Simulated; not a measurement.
Computed results, one entry a study.

### Hf2NF2 MXene monolayer in a perpendicular field

The cell holds 5 atoms: 2 F, 2 Hf and 1 N. Its edges and angles: a = 3.184 Å, b = 3.184 Å, c = 23.182 Å, α = 90.0°, β = 90.0°, γ = 120.0°. Vacuum lies along c.

| Property | Result |
| --- | --- |
| method | plane-wave DFT, PBE-D3(BJ), built-in PAW (and 2 further levels or steps) |
| program | unnamed code |
| settings of one run | cutoff 420 eV, 18×18×1 k-mesh, smearing width 0.05 eV, 1 layers, stack Hf2NF2 MXene monolayer, PAW set soft 2 |
| cost | 9 runs, 4 min in all on 4 threads of Intel Xeon Platinum 8488C (Sapphire Rapids), shared host (the runs of this entry) |
| notes | The program’s warnings: xc potential rough in thin density. The first relaxation ran with spin and lost its moment, and the later runs have none; other magnetic states were not tried. Spin-orbit coupling is left out, which matters for the bands of elements this heavy. The MXene’s terminations sit over the metal atoms of its far layer; the site over carbon or nitrogen, which some compounds prefer, was not run. |
| gap without field | none |
| work function, upper face | 3.37 eV |
| equivalent conductor thickness, atoms held | 5.52 Å |

The induced dipole equals that of a perfect conductor 5.52 Å thick, while the outer atoms lie 5.18 Å apart. There is no gap over 0.03 eV, with or without the field.

[Hosts, paths, dates, database ids (printed as entryN), source tags and the programs' standing remarks are cut or masked in the printed files.]

[Maps of the electrostatic potential energy from the program leave out the sawtooth potential of an applied field or a dipole correction, so their vacuum need not be flat; planar profiles and work functions include it.]
